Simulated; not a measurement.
# 5-layer 1T-PtSe2 (AA) in a perpendicular field

Wanted: the out-of-plane response of the 5-layer 1T-PtSe2 (AA). A positive field points along +c.

Method: plane-wave DFT, PBE-D3(BJ), built-in PAW.

## Step 1: The structure

The cell holds 15 atoms: 10 Se and 5 Pt. Cell: a = 3.750 Å, b = 3.750 Å, c = 78.439 Å, α = 90.0°, β = 90.0°, γ = 120.0°. Regions: layer 1: 1T-PtSe2, 3 atoms (2 Se and 1 Pt); layer 2: 1T-PtSe2, 3 atoms (2 Se and 1 Pt); layer 3: 1T-PtSe2, 3 atoms (2 Se and 1 Pt); layer 4: 1T-PtSe2, 3 atoms (2 Se and 1 Pt); layer 5: 1T-PtSe2, 3 atoms (2 Se and 1 Pt). Vacuum lies along c.

## Step 2: Relaxing the slab

The starting cell is a guess, so the in-plane lattice and the atoms are relaxed first, with the slab cut off from its images along the normal.

Contents of input.yaml:

```yaml
crystal:
  lattice:
    - [3.75, 0.0, 0.0]
    - [-1.875, 3.2475952642, 0.0]
    - [0.0, 0.0, 78.4385889786]
  atoms:
    - { symbol: Se, position: [0.6666666667, 0.3333333333, 0.3486804181] }
    - { symbol: Pt, position: [0.0, 0.0, 0.363135789] }
    - { symbol: Se, position: [0.3333333333, 0.6666666667, 0.3775911599] }
    - { symbol: Se, position: [0.6666666667, 0.3333333333, 0.4171125236] }
    - { symbol: Pt, position: [0.0, 0.0, 0.4315678945] }
    - { symbol: Se, position: [0.3333333333, 0.6666666667, 0.4460232655] }
    - { symbol: Se, position: [0.6666666667, 0.3333333333, 0.4855446291] }
    - { symbol: Pt, position: [0.0, 0.0, 0.5] }
    - { symbol: Se, position: [0.3333333333, 0.6666666667, 0.5144553709] }
    - { symbol: Se, position: [0.6666666667, 0.3333333333, 0.5539767345] }
    - { symbol: Pt, position: [0.0, 0.0, 0.5684321055] }
    - { symbol: Se, position: [0.3333333333, 0.6666666667, 0.5828874764] }
    - { symbol: Se, position: [0.6666666667, 0.3333333333, 0.6224088401] }
    - { symbol: Pt, position: [0.0, 0.0, 0.636864211] }
    - { symbol: Se, position: [0.3333333333, 0.6666666667, 0.6513195819] }
  periodic: [true, true, false]
kpoints:
  mp_grid: { grid: [12, 12, 1] }
hamiltonian:
  xc: pbe
  dispersion: d3bj
scf:
  occupations: { method: fermi_dirac, width: 0.05 }
  convergence: { dr2_threshold: 1.0e-09 }
relax:
  f_tol: 0.004
  max_steps: 90
  cell: {}
output:
  write_potential: true
  write_density: true
  volumetric_format: npy
```

On the command line:

```console
dft run input.yaml --threads 4 --pin off --max-ram 16384MiB --backend cpu --events-out ev --progress --plain --runs-dir out
```

Numbers of over 12 decimals in the logs are rounded to 6 here.

What it wrote:

```text
Warning: relax.cell: scf.convergence.dr2_threshold = 1e-9 eV is looser than the 1.3177633604e-10 eV advised for a relaxation that steers and ends on the stress (1e-10 eV for each atom of the cell: 15, times the square of relax.cell.stress_2d_tol = 0.05 N/m over 33.7 Å (the atoms' height at the walk's start and 5 Å past either face), 1.482e-2 GPa, over a crystal's default 0.05). What an SCF threshold leaves in a stress goes as its square root, and in the free energy as the threshold itself, and one threshold admits the most on a small cell: [figures from the program's tests cut] Set scf.convergence.dr2_threshold to 1.3177633604e-10 eV or tighter. [rest of the remark cut]
Engine: dft, aarch64-unknown-linux-gnu
Pseudopotentials: kind: paw
Pseudopotential: Se, paw, valence charge 16, recommended cutoff 420 eV (normal), Se.paw
Pseudopotential: Pt, paw, valence charge 18, recommended cutoff 420 eV (normal), Pt.paw
Functional definition: PBE
  parameter kappa = 0.804
  parameter beta = 0.066725
  exchange = pbe_x(kappa = kappa, mu = beta*pi^2/3)
  correlation = pbe_c(beta = beta)
Crystal: 15 atoms, lattice volume = 955.263 Å³
Basis set: ecut = 420 eV, 18767 PW (Γ), exchange–correlation on 54×54×1080 points (8 copies of the dense FFT grid, shifted against one another)
Bands: 150, of which v1, the nominal top of the filled ones, is band 125 counted from 1 (124 counted from 0)
Symmetry: 12 space group operations
Space group: P-3m1 (ITA 164), of the structure as read, at distance tolerance 9.8e-5 Å
k-points: 19 of 144
Non-local potential: Se, projectors of the file, l = 0: 2, l = 1: 2, l = 2: 3, l = 3: 1
Non-local potential: Pt, projectors of the file, l = 0: 3, l = 1: 2, l = 2: 2, l = 3: 1
PAW form: soft (Blöchl's): semilocal exchange-correlation on the pseudo side does not see the compensation charge
PAW one-centre angular grid: Se, 590 points (default); XC on 64 Gauss nodes
PAW one-centre angular grid: Pt, 590 points (default); XC on 64 Gauss nodes
Initial density: superposition of atomic densities (neutral atoms: chi_scale 0, normalization atom), corrected by the library's trained network
Initial wavefunctions: pseudopotential atomic-orbital guess
Functional: x = pbe(κ = 0.804, μ = 0.219515), c = pbe(β = 0.066725)
SCF iter   1: F=—  HF=-117316.132271 eV  |F-HF|=—  |Δ(HF+E_count)|=         —  Δρ=1.94e-3  dr2=7.16e-2  ethr=1.77e-3  ⟨swp⟩=11.4  Hψ=14930  notcnv=0  defer=107
preconditioner: auto → LDOS  [insulator: Δε(μ)=0.381 eV  Ē_g=10.177 eV  σ=0.050 eV  W_gap=0.95  n_scr=204 (ndim 8)  ℏωp=12.6 eV  f_vac=0.660  D(μ)=0.14/eV (n_scr^D=4)  ε∞_Penn≈2.5  β→1.0]
SCF iter   2: F=—  HF=-117316.118439 eV  |F-HF|=—  |Δ(HF+E_count)|=   1.38e-2  Δρ=1.93e-3  dr2=2.23e-1  ethr=2.86e-5  ⟨swp⟩=4.1  Hψ=8155  notcnv=0  defer=261
SCF iter   3: F=—  HF=-117316.094190 eV  |F-HF|=—  |Δ(HF+E_count)|=   2.42e-2  Δρ=1.21e-3  dr2=1.24e-1  ethr=2.86e-5  ⟨swp⟩=3.4  Hψ=5018  notcnv=0  defer=261
SCF iter   4: F=—  HF=-117316.081791 eV  |F-HF|=—  |Δ(HF+E_count)|=   1.24e-2  Δρ=2.78e-4  dr2=3.92e-3  ethr=2.86e-5  ⟨swp⟩=2.7  Hψ=3697  notcnv=0  defer=261
SCF iter   5: F=—  HF=-117316.081160 eV  |F-HF|=—  |Δ(HF+E_count)|=   6.31e-4  Δρ=1.39e-4  dr2=6.96e-4  ethr=1.57e-6  ⟨swp⟩=3.0  Hψ=4430  notcnv=0  defer=261
SCF iter   6: F=—  HF=-117316.081072 eV  |F-HF|=—  |Δ(HF+E_count)|=   8.77e-5  Δρ=3.18e-5  dr2=2.37e-5  ethr=2.78e-7  ⟨swp⟩=3.0  Hψ=4252  notcnv=0  defer=261
SCF iter   7: F=—  HF=-117316.081024 eV  |F-HF|=—  |Δ(HF+E_count)|=   4.84e-5  Δρ=8.15e-6  dr2=1.66e-6  ethr=9.48e-9  ⟨swp⟩=3.3  Hψ=5329  notcnv=0  defer=261
SCF iter   8: F=—  HF=-117316.081577 eV  |F-HF|=—  |Δ(HF+E_count)|=   5.53e-4  Δρ=2.99e-6  dr2=3.21e-7  ethr=6.62e-10  ⟨swp⟩=3.7  Hψ=6249  notcnv=0  defer=261
SCF iter   9: F=—  HF=-117316.081577 eV  |F-HF|=—  |Δ(HF+E_count)|=   7.50e-8  Δρ=1.70e-6  dr2=5.87e-8  ethr=1.29e-10  ⟨swp⟩=3.0  Hψ=4196  notcnv=0  defer=261
SCF iter  10: F=—  HF=-117316.081577 eV  |F-HF|=—  |Δ(HF+E_count)|=   1.35e-8  Δρ=5.70e-7  dr2=2.03e-9  ethr=2.35e-11  ⟨swp⟩=3.1  Hψ=4407  notcnv=0  defer=261
SCF iter  11: F=—  HF=-117316.081577 eV  |F-HF|=—  |Δ(HF+E_count)|=   8.88e-9  Δρ=2.97e-7  dr2=1.03e-9  ethr=1.00e-12  ⟨swp⟩=11.7  Hψ=20206  notcnv=0
SCF iter  12: F=-117316.081577 eV  HF=-117316.081577 eV  |F-HF|=1.11e-8  |Δ(HF+E_count)|=   1.40e-9  Δρ=9.58e-8  dr2=1.17e-10  ethr=1.00e-12  ⟨swp⟩=9.6  Hψ=16410  notcnv=0
SCF 1 converged in 12 iterations: F = -117316.081577 eV  dr2 = 1.17e-10
  greatest PAW one-centre occupation: 1.000 electrons in one spin orbital (limit 2), on the Pt atom at site 10 (counted from 0), in its partial waves of l = 0
relax step   1: F+E_penalty+E_count = -117316.08157724 eV  Δ(F+E_penalty+E_count) = +0.000e0 eV  max|allowed force component| = 2.168e0 eV/Å  Δτ_max = 0.0000 Å  P = +27.056 N/m  Ω = 955.263 Å³  fix = [c, alpha, beta]  reactions: c +0.000 N/m  (12 SCF iters, accepted)
Crystal: 15 atoms, lattice volume = 962.412 Å³
Basis set: ecut = 420 eV, 18899 PW (Γ), exchange–correlation on 54×54×1080 points (8 copies of the dense FFT grid, shifted against one another)
Initial density: handed on by an earlier stage of this run
Initial wavefunctions: those handed on with the density
iter 1 solved again at ethr=1.34e-4 eV; its pass at ethr=3.10e-3 eV (dr2=3.36e-1 eV) is discarded
SCF iter   1: F=—  HF=-117317.876662 eV  |F-HF|=—  |Δ(HF+E_count)|=         —  Δρ=7.34e-3  dr2=3.37e-1  ethr=1.34e-4  ⟨swp⟩=5.4  Hψ=14895  notcnv=0
preconditioner: auto → LDOS  [metal: Δε(μ)=0.144 eV  Ē_g=9.562 eV  σ=0.050 eV  W_gap=0.47  n_scr=204 (ndim 8)  ℏωp=12.6 eV  f_vac=0.654  D(μ)=1.73/eV (n_scr^D=14)  β→1.0]
SCF iter   2: F=—  HF=-117317.954397 eV  |F-HF|=—  |Δ(HF+E_count)|=   7.77e-2  Δρ=5.25e-3  dr2=6.81e-1  ethr=1.34e-4  ⟨swp⟩=5.2  Hψ=7450  notcnv=0  defer=20
SCF iter   3: F=—  HF=-117317.872780 eV  |F-HF|=—  |Δ(HF+E_count)|=   8.16e-2  Δρ=3.44e-3  dr2=3.85e-1  ethr=1.34e-4  ⟨swp⟩=4.8  Hψ=6898  notcnv=0  defer=236
SCF iter   4: F=—  HF=-117317.832932 eV  |F-HF|=—  |Δ(HF+E_count)|=   3.98e-2  Δρ=1.23e-3  dr2=4.53e-2  ethr=1.34e-4  ⟨swp⟩=2.6  Hψ=3519  notcnv=0  defer=236
SCF iter   5: F=—  HF=-117317.825054 eV  |F-HF|=—  |Δ(HF+E_count)|=   7.88e-3  Δρ=3.02e-4  dr2=2.69e-3  ethr=1.81e-5  ⟨swp⟩=3.0  Hψ=4381  notcnv=0  defer=236
SCF iter   6: F=—  HF=-117317.824683 eV  |F-HF|=—  |Δ(HF+E_count)|=   3.71e-4  Δρ=1.41e-4  dr2=2.81e-4  ethr=1.08e-6  ⟨swp⟩=3.2  Hψ=4146  notcnv=0  defer=236
SCF iter   7: F=—  HF=-117317.824659 eV  |F-HF|=—  |Δ(HF+E_count)|=   2.40e-5  Δρ=5.28e-5  dr2=4.87e-5  ethr=1.13e-7  ⟨swp⟩=3.2  Hψ=4522  notcnv=0  defer=236
[...]
iter 1 solved again at ethr=6.49e-7 eV; its pass at ethr=3.10e-3 eV (dr2=1.62e-3 eV) is discarded
SCF iter   1: F=—  HF=-117318.099318 eV  |F-HF|=—  |Δ(HF+E_count)|=         —  Δρ=1.34e-4  dr2=3.88e-6  ethr=6.49e-7  ⟨swp⟩=6.8  Hψ=26685  notcnv=0
preconditioner: auto → LDOS  [metal: Δε(μ)=0.052 eV  Ē_g=9.729 eV  σ=0.050 eV  W_gap=0.24  n_scr=204 (ndim 8)  ℏωp=12.6 eV  f_vac=0.680  D(μ)=3.33/eV (n_scr^D=18)  β→1.0]
SCF iter   2: F=—  HF=-117318.111386 eV  |F-HF|=—  |Δ(HF+E_count)|=   1.21e-2  Δρ=4.50e-6  dr2=7.51e-7  ethr=1.55e-9  ⟨swp⟩=5.3  Hψ=10571  notcnv=0  defer=43
SCF iter   3: F=—  HF=-117318.111375 eV  |F-HF|=—  |Δ(HF+E_count)|=   1.16e-5  Δρ=3.30e-6  dr2=5.50e-7  ethr=3.00e-10  ⟨swp⟩=3.1  Hψ=5909  notcnv=0  defer=47
SCF iter   4: F=—  HF=-117318.111380 eV  |F-HF|=—  |Δ(HF+E_count)|=   5.62e-6  Δρ=1.49e-6  dr2=4.90e-8  ethr=2.20e-10  ⟨swp⟩=2.9  Hψ=3675  notcnv=0  defer=47
SCF iter   5: F=—  HF=-117318.111383 eV  |F-HF|=—  |Δ(HF+E_count)|=   2.47e-6  Δρ=4.72e-7  dr2=3.00e-9  ethr=1.96e-11  ⟨swp⟩=3.0  Hψ=4703  notcnv=0  defer=47
iter 6 met the thresholds in force, and the SCF goes on: an eigenvalue changes by 21.53 meV, over its tolerance of 1.14 meV (output.eigenvalues, Limitations)
SCF iter   6: F=-117318.111385 eV  HF=-117318.111384 eV  |F-HF|=6.74e-7  |Δ(HF+E_count)|=   1.39e-6  Δρ=1.40e-7  dr2=2.30e-10  ethr=1.00e-12  ⟨swp⟩=25.8  Hψ=25468  notcnv=0
iter 7 met the thresholds in force, and the SCF goes on: an eigenvalue changes by 7.88 meV, over its tolerance of 1.05 meV (output.eigenvalues, Limitations)
SCF iter   7: F=-117318.111385 eV  HF=-117318.111385 eV  |F-HF|=1.36e-7  |Δ(HF+E_count)|=   5.45e-7  Δρ=5.59e-8  dr2=5.80e-11  ethr=1.00e-12  ⟨swp⟩=11.4  Hψ=17117  notcnv=0
Mixer restart at iter 7: flushing history
SCF iter   8: F=-117318.111385 eV  HF=-117318.111385 eV  |F-HF|=1.17e-8  |Δ(HF+E_count)|=   1.38e-7  Δρ=2.20e-7  dr2=4.83e-9  ethr=1.00e-12  ⟨swp⟩=2.0  Hψ=3251  notcnv=0  κ⁻¹=1.0e0(r=1)
SCF iter   9: F=-117318.111385 eV  HF=-117318.111385 eV  |F-HF|=8.82e-9  |Δ(HF+E_count)|=   2.10e-9  Δρ=8.02e-8  dr2=1.35e-9  ethr=1.00e-12  ⟨swp⟩=2.0  Hψ=3069  notcnv=0  κ⁻¹=4.2e-2(r=2)
SCF iter  10: F=-117318.111385 eV  HF=-117318.111385 eV  |F-HF|=3.25e-9  |Δ(HF+E_count)|=   1.99e-9  Δρ=6.98e-8  dr2=9.25e-10  ethr=1.00e-12  ⟨swp⟩=12.7  Hψ=15755  notcnv=0
SCF 12 converged in 10 iterations: F = -117318.111385 eV  dr2 = 9.25e-10
relax step  12: F+E_penalty+E_count = -117318.11138498 eV  Δ(F+E_penalty+E_count) = -2.625e-4 eV  max|allowed force component| = 3.303e-4 eV/Å  Δτ_max = 0.0000 Å  P = -0.011 N/m  Ω = 959.062 Å³  fix = [c, alpha, beta]  reactions: c -0.000 N/m  stress off target by 1.06e-2 N/m on what of the cell is left free  SCF on the basis re-selected at this cell (its energy is not comparable with the rows above)  (10 SCF iters)
basis re-selected at this cell: Δ(F+E_penalty+E_count) = -2.625e-4 eV, ΔP = -0.010 N/m vs the last step (what re-selecting the basis moved, of the pressure what is left beyond the Pulay correction that the steps carried, after the strain that the cell walked since its last selection, with what the two solves' SCF thresholds leave and, on support functions, any second-order correction that the steps lacked; it is no m [...]
WARN: The output density's exchange-correlation potential varies sharply where the density is thin. Do not read a vacuum level from v_tot or v_xc, or from such a field of the output density. On a cell that repeats whose density bears no net charge and no dipole along the vacuum's axis use v_es (v_loc + v_h of the components); under efield.dipole_correction with no amplitude use v_es + v_field, which holds any externa [...]
SCF converged after 10 iterations
an eigenvalue changed by more than its tolerance at an iteration that met the thresholds in force, so the SCF went on 2 times, its first undamped step at iteration 7: the last check found none over its tolerance
Free energy (F): -117318.111385 eV
Harris-Foulkes:  -117318.111385 eV  (|F-HF|=3.25e-9)
Internal energy: -117318.083056 eV  (E = F + TS)
E sigma→0 (E₀):  -117318.097221 eV
Entropy (-TS):   -0.028329 eV (-1.889 meV/atom)
Fermi energy:    -4.744817 eV
--- Per-component energies (eV) ---
  E_band       = -9282.404759
  E_kinetic    = 4371.581636
  E_local      = -5384843.178626  (includes V_loc(G=0)·N_el)
  E_nonlocal   = -4950.916338
  E_hartree    = 2688953.520152
  E_xc         = -2352.568167
  E_vxc        = -2498.501213  (∫ρ·V_xc dr)
  E_paw        = -66390.478078  (= ΣΔE_a)
  E_vpaw       = 731.605681  (= ΣTr[D̂ρ^β])
  E_aug_tail   = -0.005020  (compensation charges beyond the density's cutoff)
  E_ewald      = 2647900.666651
  E_disp       = -6.705268  (pairwise vdW)
  E_smearing   = -0.028329  (= −TS)
  E_closure    = -0.000000  (closes the sum)
  Σ components = -117318.111385   (vs F -117318.111385, Δ=0.00e0)
--- Forces (eV/Å), atoms counted from 1 ---
  atom   1  Se     0.00000000    -0.00000000    -0.00033033
  atom   2  Pt    -0.00000000     0.00000000     0.00017853
  atom   3  Se    -0.00000000     0.00000000     0.00018492
  atom   4  Se     0.00000000    -0.00000000    -0.00002018
  atom   5  Pt     0.00000000     0.00000000    -0.00013269
  atom   6  Se    -0.00000000     0.00000000     0.00023923
  atom   7  Se     0.00000000    -0.00000000    -0.00002602
  atom   8  Pt     0.00000000     0.00000000     0.00000000
  atom   9  Se    -0.00000000     0.00000000     0.00002602
  atom  10  Se     0.00000000    -0.00000000    -0.00023923
  atom  11  Pt    -0.00000000    -0.00000000     0.00013269
  atom  12  Se    -0.00000000     0.00000000     0.00002018
  atom  13  Se     0.00000000    -0.00000000    -0.00018492
  atom  14  Pt     0.00000000    -0.00000000    -0.00017853
  atom  15  Se    -0.00000000     0.00000000     0.00033033
  max |Σ_I F_I| component: 2.24e-18 eV/Å
--- 2D stress c σ (N/m, compression-positive) ---
       -0.010558      -0.000000      -0.000000
        0.000000      -0.010558      -0.000000
       -0.000000      -0.000000      -0.000000
  P = ½ c Tr σ = -0.0106 N/m
--- Band table (eV; the first three rows and the last of 19) ---
  k-point 0: bands = [... 121 lower, -5.7736, -5.5984, -4.9038, -4.2940, -3.5732, -3.5732, -3.2862, -3.2862, ... 21 higher]
  k-point 1: bands = [... 121 lower, -5.4269, -5.0770, -4.8223, -4.5701, -3.7181, -3.7180, -3.4816, -3.4020, ... 21 higher]
  k-point 2: bands = [... 121 lower, -5.7288, -5.3453, -5.0560, -4.7467, -4.0376, -3.9619, -3.9041, -3.8669, ... 21 higher]
  k-point 18: bands = [... 121 lower, -6.6788, -6.6788, -6.4928, -6.4928, -4.6944, -4.6944, -4.2854, -4.2854, ... 21 higher]
  the weakly bound empty levels are not read free of the cell's end (no_gap_told)
--- Relaxed structure (11 steps of the walk, 10 accepted, 1 SCFs on fresh bases) ---
  F+E_penalty+E_count = -117318.11138498 eV   max|allowed force component| = 3.303e-4 eV/Å   (the final SCF, on the basis selected at the relaxed cell)
  cell:  # Å, volume = 959.0620 Å³
    - [3.757449, 0.0, 0]
    - [-1.878725, 3.254047, 0]
    - [0, 0, 78.4385889786]
  atoms:
    - { symbol: Se, position: [0.666667, 0.333333, 0.359431] }
    - { symbol: Pt, position: [3.48130677874819e-17, 0, 0.376118] }
    - { symbol: Se, position: [0.333333, 0.666667, 0.392390] }
    - { symbol: Se, position: [0.666667, 0.333333, 0.421777] }
    - { symbol: Pt, position: [1.7753983875016127e-17, 0, 0.438189] }
    - { symbol: Se, position: [0.333333, 0.666667, 0.454613] }
    - { symbol: Se, position: [0.666667, 0.333333, 0.483572] }
    - { symbol: Pt, position: [0, 0, 0.5] }
    - { symbol: Se, position: [0.333333, 0.666667, 0.516428] }
    - { symbol: Se, position: [0.666667, 0.333333, 0.545387] }
    - { symbol: Pt, position: [-1.7753983875016118e-17, 0, 0.561811] }
    - { symbol: Se, position: [0.333333, 0.666667, 0.578223] }
    - { symbol: Se, position: [0.666667, 0.333333, 0.607610] }
    - { symbol: Pt, position: [-3.481306778748189e-17, 0, 0.623882] }
    - { symbol: Se, position: [0.333333, 0.666667, 0.640569] }
```

The job ended after 24 min (4 threads of Arm Neoverse N1, shared host; peak memory 4.1 GiB; 1.6 h of CPU time).

Relaxation path:

```csv
step,energy less that of the first step (eV),largest force component (eV/Å),volume (Å³)
1,0.0000,2.1685,955.26
2,-1.7435,0.2433,962.41
3,-1.8671,0.1274,941.11
4,-1.9216,0.0661,941.98
5,-1.9741,0.0477,947.71
6,-2.0104,0.0354,952.39
7,-2.0279,0.0359,957.10
8,-2.0199,0.0893,961.34
9,-2.0293,0.0090,958.46
10,-2.0295,0.0021,959.10
11,-2.0295,0.0003,959.06
12*,-2.0298,0.0003,959.06
```

Relaxation steps marked * repeat the geometry before them on a plane-wave basis chosen anew for their cell, so energy and pressure can jump there. Relaxation step 8 was tried and not accepted.

Forces are held to the 12 operations that the run works with; a distortion that breaks them can't arise in this run.

```csv
cell as run,before,after,change
a (Å),3.750,3.757,+0.2 %
b (Å),3.750,3.757,+0.2 %
```

The atoms that moved most (Å, along periodic axes as changes of fractional coordinates times the final cell, across vacuum about the mean position):

```csv
atom,dx,dy,dz,length
Se13,0.000,0.000,-1.161,1.161
Se3,0.000,0.000,1.161,1.161
Pt14,0.000,0.000,-1.018,1.018
Pt2,0.000,0.000,1.018,1.018
Se1,0.000,0.000,0.843,0.843
Se15,0.000,0.000,-0.843,0.843
Se10,0.000,0.000,-0.674,0.674
Se6,0.000,0.000,0.674,0.674
```

Numbers from this step:

```yaml
energy_at_zero_smearing: -117318.0972 eV
```

The lattice constant a goes from 3.750 to 3.757 Å.

(Part 1 of 2 ends here.)

[Logs are printed without paths, hosts, clocks, repeated set-up lines and the standing remarks that a program may print on its own settings, such as how far it seeks lower states.]

[Hosts, paths, dates, database ids (printed as entryN), source tags and the programs' standing remarks are cut or masked in the printed files.]

[Maps of the electrostatic potential energy from the program leave out the sawtooth potential of an applied field or a dipole correction, so their vacuum need not be flat; planar profiles and work functions include it.]
